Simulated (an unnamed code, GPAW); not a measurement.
# butane-1,4-diamine between two Pd chains: relaxation, then transmission at several levels

How well does butane-1,4-diamine between two Pd chains conduct once its atoms have relaxed, and how much do cheaper levels lose?

Main program and level: GPAW 26.7.0 and the unnamed code; unnamed-code plane waves; relaxation of the junction with the lead ends held; PAW set soft_1, in the first sound run; inputs show where later runs differ.

## (1) The structure

The cell holds 34 atoms: 16 Pd, 2 N, 12 H and 4 C. Cell: a = 9.248 Å, b = 9.000 Å, c = 47.328 Å, α = 90.0°, β = 90.0°, γ = 90.0°. Regions: left lead, 8 atoms (8 Pd); channel, 18 atoms (2 N, 12 H and 4 C); right lead, 8 atoms (8 Pd). Vacuum lies along a and b. The structure is stacked along c, and the current runs across the ab planes.

## (2) Relaxation

Transmission follows bond lengths closely, so the atoms between the held lead ends are relaxed first, from a slightly shaken start that lets symmetry break.

Contents of input.yaml:

```yaml
crystal:
  lattice:
    - [9.2481924534, 0.0, 0.0]
    - [0.0, 9.0, 0.0]
    - [0.0, 0.0, 47.3284022082]
  atoms:
    - { symbol: Pd, position: [0.5, 0.5, 0.0264112022] }
    - { symbol: Pd, position: [0.5, 0.5, 0.0792336066] }
    - { symbol: Pd, position: [0.5, 0.5, 0.1320560109] }
    - { symbol: Pd, position: [0.5, 0.5, 0.1848784153] }
    - { symbol: Pd, position: [0.5, 0.5, 0.2377008197] }
    - { symbol: Pd, position: [0.5, 0.5, 0.2905232241] }
    - { symbol: Pd, position: [0.4998704893, 0.4958075443, 0.3449772216] }
    - { symbol: Pd, position: [0.5015628934, 0.5021451554, 0.3960362346] }
    - { symbol: "N", position: [0.4174696341, 0.5011235285, 0.4362492861] }
    - { symbol: H, position: [0.3494434807, 0.5924671076, 0.4381017049] }
    - { symbol: H, position: [0.3510366809, 0.4071864535, 0.4372337088] }
    - { symbol: H, position: [0.5877891099, 0.5989612939, 0.4570242043] }
    - { symbol: H, position: [0.5938849354, 0.3990057244, 0.4577068883] }
    - { symbol: C, position: [0.5216943309, 0.4981057857, 0.4598861081] }
    - { symbol: C, position: [0.4458176998, 0.5026369714, 0.4885543588] }
    - { symbol: H, position: [0.3770211877, 0.5964645715, 0.4897249171] }
    - { symbol: H, position: [0.3786747554, 0.3998396509, 0.4899531724] }
    - { symbol: H, position: [0.6239483409, 0.4003112161, 0.5100366978] }
    - { symbol: H, position: [0.6210760442, 0.5972055468, 0.5106330232] }
    - { symbol: C, position: [0.5482581356, 0.4986695001, 0.5122686618] }
    - { symbol: C, position: [0.477102978, 0.5024604592, 0.5402620994] }
    - { symbol: H, position: [0.4112098761, 0.4046028564, 0.5429905547] }
    - { symbol: H, position: [0.4065044104, 0.603826042, 0.5425851847] }
    - { symbol: H, position: [0.650161699, 0.4062903252, 0.5617511242] }
    - { symbol: H, position: [0.6497582848, 0.5857500858, 0.5624740044] }
    - { symbol: "N", position: [0.5882626026, 0.4952365093, 0.5636759594] }
    - { symbol: Pd, position: [0.5026368641, 0.4987429573, 0.6043301773] }
    - { symbol: Pd, position: [0.5004524908, 0.4943402626, 0.6550060117] }
    - { symbol: Pd, position: [0.5, 0.5, 0.7094767759] }
    - { symbol: Pd, position: [0.5, 0.5, 0.7622991803] }
    - { symbol: Pd, position: [0.5, 0.5, 0.8151215847] }
    - { symbol: Pd, position: [0.5, 0.5, 0.8679439891] }
    - { symbol: Pd, position: [0.5, 0.5, 0.9207663934] }
    - { symbol: Pd, position: [0.5, 0.5, 0.9735887978] }
kpoints:
  mp_grid: { grid: [1, 1, 2] }
hamiltonian:
  xc: pbe
  pseudopotentials: { kind: paw, paw: { folder: soft_1 } }
scf:
  occupations: { method: fermi_dirac, width: 0.1 }
relax:
  f_tol: 0.03
  max_steps: 80
  constraints: [{ sites: [0, 1, 2, 3, 4, 5, 28, 29, 30, 31, 32, 33] }]
```

Command:

```console
dft run input.yaml --threads 4 --pin off --max-ram 8192MiB --backend cpu --events-out ev --progress --plain --runs-dir out
```

Numbers of over 12 decimals in the logs are rounded to 6 here.

The program printed:

```text
Engine: dft, aarch64-unknown-linux-gnu
Pseudopotentials: kind: paw
Pseudopotential: Pd, paw, valence charge 18, recommended cutoff 420 eV (normal), soft_1/Pd.paw
Pseudopotential: N, paw, valence charge 5, recommended cutoff 420 eV (normal), soft_1/N.paw
Pseudopotential: H, paw, valence charge 1, recommended cutoff 420 eV (normal), soft_1/H.paw
Pseudopotential: C, paw, valence charge 4, recommended cutoff 420 eV (normal), soft_1/C.paw
Functional definition: PBE
  parameter kappa = 0.804
  parameter beta = 0.066725
  exchange = pbe_x(kappa = kappa, mu = beta*pi^2/3)
  correlation = pbe_c(beta = beta)
Crystal: 34 atoms, lattice volume = 3939.320 Å³
Basis set: ecut = 420 eV, 77027 PW (Γ), exchange–correlation on 128×128×640 points (8 copies of the dense FFT grid, shifted against one another)
Bands: 197, of which v1, the nominal top of the filled ones, is band 163 counted from 1 (162 counted from 0)
Symmetry: 1 space group operations
Space group: P1 (ITA 1), of the structure as read, at distance tolerance 1.6e-4 Å
k-points: 2
Non-local potential: Pd, projectors of the file, l = 0: 2, l = 1: 2, l = 2: 2, l = 3: 1
Non-local potential: N, projectors of the file, l = 0: 2, l = 1: 2, l = 2: 1
Non-local potential: H, projectors of the file, l = 0: 2, l = 1: 1
Non-local potential: C, projectors of the file, l = 0: 2, l = 1: 2, l = 2: 1
PAW form: soft (Blöchl's): semilocal exchange-correlation on the pseudo side does not see the compensation charge
PAW one-centre angular grid: Pd, 590 points (default); XC on 64 Gauss nodes
PAW one-centre angular grid: N, 110 points (default); XC on 64 Gauss nodes
PAW one-centre angular grid: H, 110 points (default); XC on 64 Gauss nodes
PAW one-centre angular grid: C, 110 points (default); XC on 64 Gauss nodes
Initial density: superposition of atomic densities (neutral atoms: chi_scale 0, normalization atom)
Initial wavefunctions: pseudopotential atomic-orbital guess
Functional: x = pbe(κ = 0.804, μ = 0.219515), c = pbe(β = 0.066725)
SCF iter   1: F=—  HF=-113516.522029 eV  |F-HF|=—  |Δ(HF+E_count)|=         —  Δρ=4.80e-2  dr2=1.18e2  ethr=3.10e-3  ⟨swp⟩=11.5  Hψ=2082  notcnv=0
preconditioner: auto → LDOS  [metal: Δε(μ)=0.066 eV  Ē_g=4.634 eV  σ=0.100 eV  W_gap=0.16  n_scr=398 (ndim 8)  ℏωp=8.2 eV  f_vac=0.784  D(μ)=35.41/eV (n_scr^D=138)  β→1.0]
SCF iter   2: F=—  HF=-113500.532486 eV  |F-HF|=—  |Δ(HF+E_count)|=    1.60e1  Δρ=3.71e-2  dr2=4.81e1  ethr=3.10e-3  ⟨swp⟩=14.0  Hψ=2532  notcnv=0  defer=3
SCF iter   3: F=—  HF=-113493.454486 eV  |F-HF|=—  |Δ(HF+E_count)|=    7.08e0  Δρ=1.25e-2  dr2=8.65e0  ethr=3.10e-3  ⟨swp⟩=7.5  Hψ=1320  notcnv=0  defer=16
SCF iter   4: F=—  HF=-113492.346064 eV  |F-HF|=—  |Δ(HF+E_count)|=    1.11e0  Δρ=3.78e-3  dr2=9.69e-1  ethr=2.65e-3  ⟨swp⟩=3.5  Hψ=693  notcnv=0  defer=16
SCF iter   5: F=—  HF=-113492.216373 eV  |F-HF|=—  |Δ(HF+E_count)|=   1.30e-1  Δρ=1.40e-3  dr2=1.74e-1  ethr=2.97e-4  ⟨swp⟩=2.0  Hψ=628  notcnv=0  defer=16
SCF iter   6: F=—  HF=-113492.225065 eV  |F-HF|=—  |Δ(HF+E_count)|=   8.69e-3  Δρ=8.50e-4  dr2=4.98e-2  ethr=5.34e-5  ⟨swp⟩=2.0  Hψ=667  notcnv=0  defer=18
SCF iter   7: F=—  HF=-113492.221009 eV  |F-HF|=—  |Δ(HF+E_count)|=   4.06e-3  Δρ=4.73e-4  dr2=1.80e-2  ethr=1.53e-5  ⟨swp⟩=2.0  Hψ=563  notcnv=0  defer=18
SCF iter   8: F=—  HF=-113492.222383 eV  |F-HF|=—  |Δ(HF+E_count)|=   1.37e-3  Δρ=3.30e-4  dr2=8.71e-3  ethr=5.53e-6  ⟨swp⟩=1.5  Hψ=368  notcnv=0  defer=18
SCF iter   9: F=—  HF=-113492.221805 eV  |F-HF|=—  |Δ(HF+E_count)|=   5.77e-4  Δρ=1.43e-4  dr2=1.40e-3  ethr=2.67e-6  ⟨swp⟩=2.0  Hψ=397  notcnv=0  defer=18
SCF iter  10: F=—  HF=-113492.221849 eV  |F-HF|=—  |Δ(HF+E_count)|=   4.40e-5  Δρ=6.20e-5  dr2=3.19e-4  ethr=4.30e-7  ⟨swp⟩=2.0  Hψ=427  notcnv=0  defer=18
SCF iter  11: F=—  HF=-113492.221892 eV  |F-HF|=—  |Δ(HF+E_count)|=   4.24e-5  Δρ=3.22e-5  dr2=6.93e-5  ethr=9.79e-8  ⟨swp⟩=2.0  Hψ=580  notcnv=0  defer=21
SCF iter  12: F=—  HF=-113492.221893 eV  |F-HF|=—  |Δ(HF+E_count)|=   9.93e-7  Δρ=1.71e-5  dr2=2.56e-5  ethr=6.90e-9  ⟨swp⟩=5.0  Hψ=1270  notcnv=0
SCF iter  13: F=-113492.221887 eV  HF=-113492.221894 eV  |F-HF|=6.55e-6  |Δ(HF+E_count)|=   9.18e-7  Δρ=9.45e-6  dr2=7.69e-6  ethr=6.90e-9  ⟨swp⟩=4.0  Hψ=1116  notcnv=0
smearing: bands 162 to 163 share 2.006 electrons (they would hold 2.000 with every lower band full and every higher one empty; bands counted from 0; each is filled to between 0.4846 and 0.5199 of a full level; at each k-point the levels lie within 1.4e-2 eV, against a smearing width of 0.1000 eV). The entropy term TS of this state is 1.5971 eV
SCF 1 converged in 13 iterations: F = -113492.221887 eV  dr2 = 7.69e-6
  greatest PAW one-centre occupation: 1.000 electrons in one spin orbital (limit 2), on the Pd atom at site 7 (counted from 0), in its partial waves of l = 0
relax step   1: F+E_penalty+E_count = -113492.22188715 eV  Δ(F+E_penalty+E_count) = +0.000e0 eV  max|allowed force component| = 2.294e0 eV/Å  Δτ_max = 0.0000 Å  (13 SCF iters, dr2 threshold 2.25e-5 eV, accepted)
Initial density: handed on by an earlier stage of this run
Initial wavefunctions: those handed on with the density
iter 1 solved again at ethr=1.32e-3 eV; its pass at ethr=3.10e-3 eV (dr2=4.31e0 eV) is discarded
SCF iter   1: F=—  HF=-113492.888051 eV  |F-HF|=—  |Δ(HF+E_count)|=         —  Δρ=7.56e-3  dr2=4.21e0  ethr=1.32e-3  ⟨swp⟩=1.0  Hψ=1648  notcnv=0  defer=27
preconditioner: auto → LDOS  [metal: Δε(μ)=0.042 eV  Ē_g=5.184 eV  σ=0.100 eV  W_gap=0.10  n_scr=398 (ndim 8)  ℏωp=8.2 eV  f_vac=0.779  D(μ)=49.72/eV (n_scr^D=210)  β→1.0]
SCF iter   2: F=—  HF=-113492.782133 eV  |F-HF|=—  |Δ(HF+E_count)|=   1.06e-1  Δρ=2.29e-3  dr2=2.71e-1  ethr=1.29e-3  ⟨swp⟩=2.0  Hψ=604  notcnv=0  defer=27
SCF iter   3: F=—  HF=-113492.772120 eV  |F-HF|=—  |Δ(HF+E_count)|=   1.00e-2  Δρ=1.71e-3  dr2=2.23e-1  ethr=8.31e-5  ⟨swp⟩=3.0  Hψ=804  notcnv=0  defer=28
SCF iter   4: F=—  HF=-113492.740396 eV  |F-HF|=—  |Δ(HF+E_count)|=   3.17e-2  Δρ=6.51e-4  dr2=3.58e-2  ethr=6.83e-5  ⟨swp⟩=2.0  Hψ=400  notcnv=0  defer=28
SCF iter   5: F=—  HF=-113492.740285 eV  |F-HF|=—  |Δ(HF+E_count)|=   1.11e-4  Δρ=3.65e-4  dr2=1.43e-2  ethr=1.10e-5  ⟨swp⟩=2.0  Hψ=408  notcnv=0  defer=28
SCF iter   6: F=—  HF=-113492.740126 eV  |F-HF|=—  |Δ(HF+E_count)|=   1.59e-4  Δρ=1.72e-4  dr2=2.01e-3  ethr=4.40e-6  ⟨swp⟩=2.0  Hψ=375  notcnv=0  defer=28
SCF iter   7: F=—  HF=-113492.740017 eV  |F-HF|=—  |Δ(HF+E_count)|=   1.09e-4  Δρ=6.31e-5  dr2=3.49e-4  ethr=6.16e-7  ⟨swp⟩=2.0  Hψ=412  notcnv=0  defer=28
[...]
relax step   9: F+E_penalty+E_count = -113493.04634666 eV  Δ(F+E_penalty+E_count) = -1.731e-3 eV  max|allowed force component| = 1.597e-2 eV/Å  Δτ_max = 0.0781 Å  (12 SCF iters, accepted)
SCF iter   1: F=—  HF=-113493.051961 eV  |F-HF|=—  |Δ(HF+E_count)|=         —  Δρ=1.21e-3  dr2=3.19e-2  ethr=1.10e-4  ⟨swp⟩=3.5  Hψ=940  notcnv=0  defer=32
preconditioner: auto → LDOS  [metal: Δε(μ)=0.085 eV  Ē_g=5.092 eV  σ=0.100 eV  W_gap=0.20  n_scr=398 (ndim 8)  ℏωp=8.2 eV  f_vac=0.777  D(μ)=52.50/eV (n_scr^D=250)  β→1.0]
SCF iter   2: F=—  HF=-113493.050032 eV  |F-HF|=—  |Δ(HF+E_count)|=   1.93e-3  Δρ=5.16e-4  dr2=1.73e-2  ethr=9.78e-6  ⟨swp⟩=3.0  Hψ=828  notcnv=0  defer=32
SCF iter   3: F=—  HF=-113493.045518 eV  |F-HF|=—  |Δ(HF+E_count)|=   4.51e-3  Δρ=1.27e-4  dr2=1.04e-3  ethr=5.31e-6  ⟨swp⟩=2.0  Hψ=640  notcnv=0  defer=32
SCF iter   4: F=—  HF=-113493.045423 eV  |F-HF|=—  |Δ(HF+E_count)|=   9.58e-5  Δρ=6.07e-5  dr2=2.38e-4  ethr=3.18e-7  ⟨swp⟩=2.0  Hψ=608  notcnv=0  defer=32
SCF iter   5: F=—  HF=-113493.045448 eV  |F-HF|=—  |Δ(HF+E_count)|=   2.54e-5  Δρ=2.87e-5  dr2=7.79e-5  ethr=7.30e-8  ⟨swp⟩=2.0  Hψ=550  notcnv=0  defer=32
SCF iter   6: F=—  HF=-113493.046731 eV  |F-HF|=—  |Δ(HF+E_count)|=   1.28e-3  Δρ=1.82e-5  dr2=2.82e-5  ethr=2.39e-8  ⟨swp⟩=2.0  Hψ=528  notcnv=0  defer=32
SCF iter   7: F=—  HF=-113493.046730 eV  |F-HF|=—  |Δ(HF+E_count)|=   4.17e-7  Δρ=9.12e-6  dr2=7.38e-6  ethr=8.66e-9  ⟨swp⟩=2.0  Hψ=380  notcnv=0  defer=32
SCF iter   8: F=—  HF=-113493.046730 eV  |F-HF|=—  |Δ(HF+E_count)|=   5.87e-7  Δρ=4.09e-6  dr2=1.24e-6  ethr=2.26e-9  ⟨swp⟩=2.0  Hψ=544  notcnv=0  defer=32
SCF iter   9: F=—  HF=-113493.046730 eV  |F-HF|=—  |Δ(HF+E_count)|=   3.77e-8  Δρ=2.48e-6  dr2=5.44e-7  ethr=3.81e-10  ⟨swp⟩=2.0  Hψ=532  notcnv=0  defer=32
SCF iter  10: F=—  HF=-113493.046730 eV  |F-HF|=—  |Δ(HF+E_count)|=   3.13e-8  Δρ=1.15e-6  dr2=1.14e-7  ethr=1.67e-10  ⟨swp⟩=2.0  Hψ=542  notcnv=0  defer=32
SCF iter  11: F=-113493.046730 eV  HF=-113493.046730 eV  |F-HF|=2.70e-8  |Δ(HF+E_count)|=   1.43e-9  Δρ=6.35e-7  dr2=3.53e-8  ethr=3.07e-11  ⟨swp⟩=4.0  Hψ=982  notcnv=0
smearing: bands 162 to 163 share 1.969 electrons (they would hold 2.000 with every lower band full and every higher one empty; bands counted from 0; each is filled to between 0.4916 and 0.4927 of a full level; at each k-point the levels lie within 4.3e-4 eV, against a smearing width of 0.1000 eV). The entropy term TS of this state is 1.6658 eV
SCF 10 converged in 11 iterations: F = -113493.046730 eV  dr2 = 3.53e-8
relax step  10: F+E_penalty+E_count = -113493.04672979 eV  Δ(F+E_penalty+E_count) = -3.831e-4 eV  max|allowed force component| = 1.183e-2 eV/Å  Δτ_max = 0.0366 Å  (11 SCF iters, accepted)
SCF converged after 11 iterations
Free energy (F): -113493.046730 eV
Harris-Foulkes:  -113493.046730 eV  (|F-HF|=2.70e-8)
Internal energy: -113491.380963 eV  (E = F + TS)
E sigma→0 (E₀):  -113492.213847 eV
Entropy (-TS):   -1.665766 eV (-48.993 meV/atom)
Fermi energy:    -3.078279 eV
--- Per-component energies (eV) ---
  E_band       = -8917.347482
  E_kinetic    = 7985.069288
  E_local      = -110126.676149  (includes V_loc(G=0)·N_el)
  E_nonlocal   = 6142.262498
  E_hartree    = 48656.995916
  E_xc         = -2581.175501
  E_vxc        = -3251.807160  (∫ρ·V_xc dr)
  E_paw        = -61680.630451  (= ΣΔE_a)
  E_vpaw       = -6980.186603  (= ΣTr[D̂ρ^β])
  E_aug_tail   = -0.007310  (compensation charges beyond the density's cutoff)
  E_ewald      = -1887.219255
  E_smearing   = -1.665766  (= −TS)
  E_closure    = 0.000000  (closes the sum)
  Σ components = -113493.046730   (vs F -113493.046730, Δ=0.00e0)
--- Forces (eV/Å), atoms counted from 1 ---
  atom   1  Pd     0.00040905     0.00026402    -0.00545765
  atom   2  Pd    -0.00170047    -0.00021211    -0.00472886
  atom   3  Pd    -0.00179670    -0.00025464     0.03757936
  atom   4  Pd    -0.00931036    -0.00174184    -0.06695866
  atom   5  Pd    -0.04786283    -0.00682084     0.09101793
  atom   6  Pd     0.07980398     0.00963787    -0.03348604
  atom   7  Pd    -0.00024961     0.00156337     0.00113502
  atom   8  Pd     0.01006111     0.00023865    -0.00817892
  atom   9  N     -0.00682520    -0.00105165     0.00069148
  atom  10  H     -0.00458317     0.00056624     0.00310842
  atom  11  H     -0.00292911     0.00011186     0.00250557
  atom  12  H     -0.00112367    -0.00109204    -0.00003811
  atom  13  H     -0.00226690    -0.00071783    -0.00058990
  atom  14  C      0.00165711     0.00080420     0.00682961
  atom  15  C     -0.00135025    -0.00049070    -0.00978409
  atom  16  H      0.00069380    -0.00137191     0.00208421
  atom  17  H      0.00027569     0.00045679     0.00243128
  atom  18  H     -0.00085878     0.00045692    -0.00221544
  atom  19  H     -0.00056061    -0.00101062    -0.00210933
  atom  20  C      0.00183265    -0.00034017     0.00764186
  atom  21  C     -0.00070793    -0.00030604    -0.00219163
  atom  22  H      0.00179601    -0.00074111     0.00064894
  atom  23  H      0.00113879    -0.00090772     0.00010078
  atom  24  H      0.00486335     0.00018762    -0.00325538
  atom  25  H      0.00664320     0.00056405    -0.00379235
  atom  26  N      0.00314278    -0.00075312    -0.00422638
  atom  27  Pd    -0.01182684     0.00037515     0.01066054
  atom  28  Pd     0.00103651     0.00159239    -0.00130315
  atom  29  Pd    -0.07932147     0.01054014     0.03321989
  atom  30  Pd     0.04766865    -0.00740844    -0.09097984
  atom  31  Pd     0.00916511    -0.00186580     0.06705139
  atom  32  Pd     0.00177397    -0.00027682    -0.03759165
  atom  33  Pd     0.00169479    -0.00023565     0.00472542
  atom  34  Pd    -0.00040279     0.00026666     0.00544675
  max |Σ_I F_I| component: 2.69e-5 eV/Å
--- Relaxed structure (10 steps of the walk, 9 accepted, 0 SCFs on fresh bases) ---
  F+E_penalty+E_count = -113493.04672979 eV   max|allowed force component| = 1.183e-2 eV/Å
  atoms:
    - { symbol: Pd, position: [0.500000, 0.500000, 0.026411] }
    - { symbol: Pd, position: [0.500000, 0.500000, 0.079234] }
    - { symbol: Pd, position: [0.500000, 0.500000, 0.132056] }
    - { symbol: Pd, position: [0.500000, 0.500000, 0.184878] }
    - { symbol: Pd, position: [0.500000, 0.500000, 0.237701] }
    - { symbol: Pd, position: [0.500000, 0.500000, 0.290523] }
    - { symbol: Pd, position: [0.398509, 0.486504, 0.339064] }
    - { symbol: Pd, position: [0.499957, 0.497206, 0.388583] }
    - { symbol: N, position: [0.431222, 0.497133, 0.433280] }
    - { symbol: H, position: [0.364373, 0.587723, 0.433927] }
    - { symbol: H, position: [0.365280, 0.405849, 0.433958] }
    - { symbol: H, position: [0.598378, 0.595996, 0.456597] }
    - { symbol: H, position: [0.599115, 0.400074, 0.456668] }
    - { symbol: C, position: [0.528426, 0.497771, 0.458377] }
    - { symbol: C, position: [0.449242, 0.497778, 0.487094] }
    - { symbol: H, position: [0.378041, 0.595943, 0.488173] }
    - { symbol: H, position: [0.377815, 0.399780, 0.488146] }
    - { symbol: H, position: [0.622291, 0.399122, 0.511815] }
    - { symbol: H, position: [0.623036, 0.595282, 0.511798] }
    - { symbol: C, position: [0.551348, 0.497490, 0.512868] }
    - { symbol: C, position: [0.472081, 0.497867, 0.541573] }
    - { symbol: H, position: [0.400880, 0.400555, 0.543266] }
    - { symbol: H, position: [0.402632, 0.596469, 0.543351] }
    - { symbol: H, position: [0.634579, 0.404947, 0.566025] }
    - { symbol: H, position: [0.636512, 0.586837, 0.566060] }
    - { symbol: N, position: [0.569171, 0.496634, 0.566690] }
    - { symbol: Pd, position: [0.500246, 0.497092, 0.611365] }
    - { symbol: Pd, position: [0.601143, 0.485277, 0.660919] }
    - { symbol: Pd, position: [0.500000, 0.500000, 0.709477] }
    - { symbol: Pd, position: [0.500000, 0.500000, 0.762299] }
    - { symbol: Pd, position: [0.500000, 0.500000, 0.815122] }
    - { symbol: Pd, position: [0.500000, 0.500000, 0.867944] }
    - { symbol: Pd, position: [0.500000, 0.500000, 0.920766] }
    - { symbol: Pd, position: [0.500000, 0.500000, 0.973589] }
```

Run time: 6 min. Hardware: 4 threads of Arm Neoverse V1, shared host; peak memory 6.5 GiB; 23 min of CPU time.

Relaxation path:

| step | energy less that of the first step (eV) | largest force component (eV/Å) |
| --- | --- | --- |
| 1 | 0.0000 | 2.2939 |
| 2 | -0.5182 | 1.1795 |
| 3 | -0.6688 | 0.3376 |
| 4 | -0.7460 | 0.1014 |
| 5 | -0.7954 | 0.1168 |
| 6 | -0.8186 | 0.0571 |
| 7 | -0.8093 | 0.4593 |
| 8 | -0.8227 | 0.0202 |
| 9 | -0.8245 | 0.0160 |
| 10 | -0.8248 | 0.0118 |

Relaxation step 7 was tried and not accepted.

The atoms that moved most (Å):

| atom | dx | dy | dz | length |
| --- | --- | --- | --- | --- |
| Pd7 | -0.937 | -0.084 | -0.280 | 0.982 |
| Pd28 | 0.931 | -0.082 | 0.280 | 0.976 |
| Pd8 | -0.015 | -0.044 | -0.353 | 0.356 |
| Pd27 | -0.022 | -0.015 | 0.333 | 0.334 |
| H24 | -0.144 | -0.012 | 0.202 | 0.249 |
| H10 | 0.138 | -0.043 | -0.198 | 0.245 |
| N26 | -0.177 | 0.013 | 0.143 | 0.227 |
| H25 | -0.123 | 0.010 | 0.170 | 0.210 |

Numbers from this step:

| Property | Result |
| --- | --- |
| free energy | -113493.0467 eV |
| smearing term TS | 1.666 eV |
| symmetry operations | 1 |

The relaxation lowered the energy of the cell by 0.825 eV.

(Part 1 of 4 ends here.)

[Logs are printed without paths, hosts, clocks, repeated set-up lines and the standing remarks that a program may print on its own settings, such as how far it seeks lower states.]

[Hosts, paths, dates, database ids (printed as entryN), source tags and the programs' standing remarks are cut or masked in the printed files.]
